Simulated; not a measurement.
## One crystal, many levels of theory: GaP (zincblende (110) film, 7 layers)

Aim: the gap of GaP (zincblende (110) film, 7 layers) at several levels of theory on one structure, with the time that each takes.

Program: an electronic-structure code. Level of theory: density functionals, hybrids and G0W0, plane waves, PAW. Results are calculated unless marked as measured.

This is a report of a sequence of runs, with most program output left out.

## 1. The structure

The cell holds 14 atoms: 7 Ga and 7 P. Its edges and angles: a = 3.854 Å, b = 5.450 Å, c = 46.700 Å, α = 90.0°, β = 90.0°, γ = 90.0°. It derives from GaP. Vacuum lies along c.

The structure was relaxed with LDA (ions only). The runs that relaxed it are not among those shown. The default PAW set here is soft_2. Its files were made with PBE. The Coulomb interaction is cut off across the vacuum.

## 2. LDA on the 6×4×1 mesh

The cheap functional maps the bands first; the places of the edges decide which points the dearer methods must see.

This step: DFT, LDA, plane waves, PAW.

The input, input.yaml:

```yaml
crystal:
  lattice:
    - [3.8540855109, 0.0, 0.0]
    - [0.0, 5.4505, 0.0]
    - [0.0, 0.0, 46.7]
  atoms:
    - { symbol: Ga, position: [0.0, 0.0574055427, 0.387513044] }
    - { symbol: P, position: [0.5, 0.2617160879, 0.3743687915] }
    - { symbol: Ga, position: [0.5, 0.4851142704, 0.4174426372] }
    - { symbol: P, position: [0.0, 0.7319838638, 0.4190356087] }
    - { symbol: Ga, position: [0.0, -0.0107155935, 0.4597507363] }
    - { symbol: P, position: [0.5, 0.2384799374, 0.4591019747] }
    - { symbol: Ga, position: [0.5, 0.487015628, 0.5] }
    - { symbol: P, position: [0.0, 0.7350161543, 0.5] }
    - { symbol: Ga, position: [0.0, -0.0107155935, 0.5402492637] }
    - { symbol: P, position: [0.5, 0.2384799374, 0.5408980253] }
    - { symbol: Ga, position: [0.5, 0.4851142704, 0.5825573628] }
    - { symbol: P, position: [0.0, 0.7319838638, 0.5809643913] }
    - { symbol: Ga, position: [0.0, 0.0574055427, 0.612486956] }
    - { symbol: P, position: [0.5, 0.2617160879, 0.6256312085] }
  periodic: [true, true, false]
kpoints:
  mp_grid: { grid: [6, 4, 1] }
  band_path:
    path: [[0, 0, 0], [0.5, 0, 0], [0.5, 0.5, 0], [0, 0.5, 0], [0, 0, 0]]
    npoints: 6
hamiltonian:
  xc: lda
scf:
  occupations: { method: fermi_dirac, width: 0.02 }
  n_extra_bands: 8
output:
  eigenvalues: true
  write_density: true
  write_potential: true
  elf: true
  volumetric_format: npy
```

Launch:

```
dft run input.yaml --threads 3 --pin off --max-ram 64512MiB --backend cuda --events-out ev --progress --plain --runs-dir out --devices 1 --max-vram 24GiB  # rebuilt from the run's record
```

Run time: 10 s. Hardware: 1 × NVIDIA H100 80GB HBM3 (shared by 3 runs) with 3 threads of AMD EPYC 7R13 (Zen 3), shared host; peak memory 1.4 GiB; 7 s of CPU time.

Numbers from this step:

```yaml
filled_bands: 63
gap: 0.8562 eV
valence_top_at: Γ
conduction_bottom_at: X
least_direct_gap: 1.520 eV
cell_height: 46.7 Å
thickness_between_outer_atoms: 11.73 Å
ionisation_potential_top_face: 5.545 eV
electron_affinity_top_face: 4.689 eV
```

The gap is indirect, with the least direct gap 0.66 eV higher.

## 3. LDA+SOC on the 6×4×1 mesh

Spin-orbit coupling can split or shift the edges; a non-collinear run measures by how much.

This step: DFT, LDA with spin-orbit coupling, plane waves, PAW.

Changes to input.yaml since step 2:

```diff
@@ -24,4 +24,4 @@
   band_path:
-    path: [[0, 0, 0], [0.5, 0, 0], [0.5, 0.5, 0], [0, 0.5, 0], [0, 0, 0]]
-    npoints: 6
+    path: [[0.0, 0.0, 0.0], [0.5, 0.0, 0.0], [0.5, 0.5, 0.0], [0.0, 0.5, 0.0]]
+    npoints: 1
 hamiltonian:
@@ -30,8 +30,7 @@
   occupations: { method: fermi_dirac, width: 0.02 }
-  n_extra_bands: 8
+  n_extra_bands: 16
+magnetization:
+  noncollinear: true
+  spin_orbit: true
 output:
   eigenvalues: true
-  write_density: true
-  write_potential: true
-  elf: true
-  volumetric_format: npy
```

The job ended after 9.6 s (1 × NVIDIA H100 80GB HBM3 (shared by 3 runs) with 3 threads; peak memory 1.6 GiB).

This step gave:

```yaml
gap: 0.8521 eV
valence_top_at: Γ
conduction_bottom_at: X
least_direct_gap: 1.521 eV
cell_height: 46.7 Å
thickness_between_outer_atoms: 11.73 Å
ionisation_potential_top_face: 5.541 eV
electron_affinity_top_face: 4.689 eV
```

The gap is that of LDA.

## 4. HSE06 on the 6×4×1 mesh

HSE06 mixes in a quarter of exact exchange at short range. Exchange couples all pairs of k points, which makes a full band path dear, so levels are read on the mesh and at chosen points.

This step: DFT, HSE06, plane waves, PAW.

Changes to input.yaml since step 3:

```diff
@@ -27,9 +27,6 @@
 hamiltonian:
-  xc: lda
+  xc: hse06
 scf:
-  occupations: { method: fermi_dirac, width: 0.02 }
-  n_extra_bands: 16
-magnetization:
-  noncollinear: true
-  spin_orbit: true
+  occupations: { method: fixed }
+  n_extra_bands: 8
 output:
```

It took 85 s on 1 × NVIDIA H100 80GB HBM3 (shared by 3 runs) with 3 threads; peak memory 2.8 GiB.

Numbers from this step:

```
gap                             : 1.620 eV
valence top at                  : Γ
conduction bottom at            : X
least direct gap                : 2.324 eV
ionisation potential (top face) : 5.866 eV
electron affinity (top face)    : 4.245 eV
```

The gap stands +0.76 eV against LDA.

## 5. G0W0@LDA, 6×4×1 mesh, 1035 empty bands, screening to 60 eV

Now the one-shot GW correction: screening in the RPA, then the self-energy of the levels asked for.

This step: G0W0 on LDA, plane waves, PAW.

Changes to input.yaml since step 4:

```diff
@@ -23,11 +23,12 @@
   mp_grid: { grid: [6, 4, 1] }
-  band_path:
-    path: [[0.0, 0.0, 0.0], [0.5, 0.0, 0.0], [0.5, 0.5, 0.0], [0.0, 0.5, 0.0]]
-    npoints: 1
 hamiltonian:
-  xc: hse06
+  xc: lda
 scf:
   occupations: { method: fixed }
-  n_extra_bands: 8
-output:
-  eigenvalues: true
+  convergence: { dr2_threshold: 1.0e-10 }
+gw:
+  n_empty_bands: 1035
+  ecut_chi: 60.0
+  qp_bands: [v2, c2]
+  qp_kpoints: band_edges
+  screening: { model: contour_deformation }
```

It took 1.9 min on 1 × NVIDIA H100 80GB HBM3 (shared by 3 runs) with 3 threads; peak memory 7.8 GiB.

Numbers from this step:

- bands summed: 1098
- plane waves in the screening matrix: 1045
- G0W0 gap on the mesh: 1.562 eV
- k of the valence top: 0, 0, 0
- k of the conduction bottom: -0.5, 0, 0
- starting gap on the mesh: 0.8562 eV
- least direct G0W0 gap on the computed points: 2.299 eV

The gap on the mesh goes from 0.86 eV to 1.56 eV, a correction of +0.71 eV. Between the two edge states, bare exchange in place of the xc potential would open the gap by 5.33 eV, and correlation takes back 4.63 eV.

## 6. Gap and cost by level

Times are wall times on 1 × NVIDIA H100 80GB HBM3 (shared by 3 runs) with 3 threads of AMD EPYC 7R13 (Zen 3), shared host, good to a factor of about two. G0W0 rows are gaps on the mesh, lowered by the amount that the mesh misses the start's edges, a rough step that assumes the same correction there, and left as they are where G0W0 moved an edge. Each GW time includes its own self-consistent start, and the row with a band path holds that path's cost.

```
   level   mesh  empty bands, cutoff  gap (eV)  least direct gap (eV)     time
     LDA  6×4×1                    -      0.86                   1.52     10 s
 LDA+SOC  6×4×1                    -      0.85                   1.52    9.6 s
   HSE06  6×4×1                    -      1.62                   2.32     85 s
G0W0@LDA  6×4×1          1035, 60 eV      1.56                      -  1.9 min
```

## 7. Outcome

| Property | Result |
| --- | --- |
| LDA | 0.86 eV |
| LDA+SOC | 0.85 eV |
| HSE06 | 1.62 eV |
| G0W0@LDA | 1.56 eV (1098 bands) |
| how G0W0 is read | gap on the mesh, lowered by the amount that the mesh misses the start's edges, a rough step that assumes the same correction there |
| known limits | not at the basis limit; coarse mesh for a sheet; no spin-orbit coupling |

What this shows: The lowest rung within 0.25 eV of G0W0@LDA is HSE06 (1.62 eV). Of the functionals, HSE06 lies nearest G0W0@LDA (+0.06 eV). Spin-orbit coupling changes the LDA gap by −0.004 eV; only rows marked SOC hold it. Bands and cutoff are finite, so the gap is not at the basis limit. The miss can reach some tenths of an eV and take either sign; the mesh is an error of its own. In a film the band edges may be surface states, so its gap need not approach the bulk's. At these cutoffs the gaps of films stand short of the band limit, often by tenths of an eV, while the trend with thickness is less touched. The mesh in the plane is coarse for a sheet; gap and any exciton binding can still move on denser ones.

[Paths, hosts, dates, memory and timing lines, banners, echoed tables and standing remarks are left out of the program output.]

[Logs are printed without paths, hosts, clocks, repeated set-up lines and the standing remarks that a program may print on its own settings, such as how far it seeks lower states.]

[Runs of the session that timed out or met a known fault of the program may be left out.]

[Cells called generated may have been cut or substituted from an entry of the Crystallography Open Database or the Materials Project.]

[Hosts, paths, dates, database ids (printed as entryN), source tags and the programs' standing remarks are cut or masked in the printed files.]
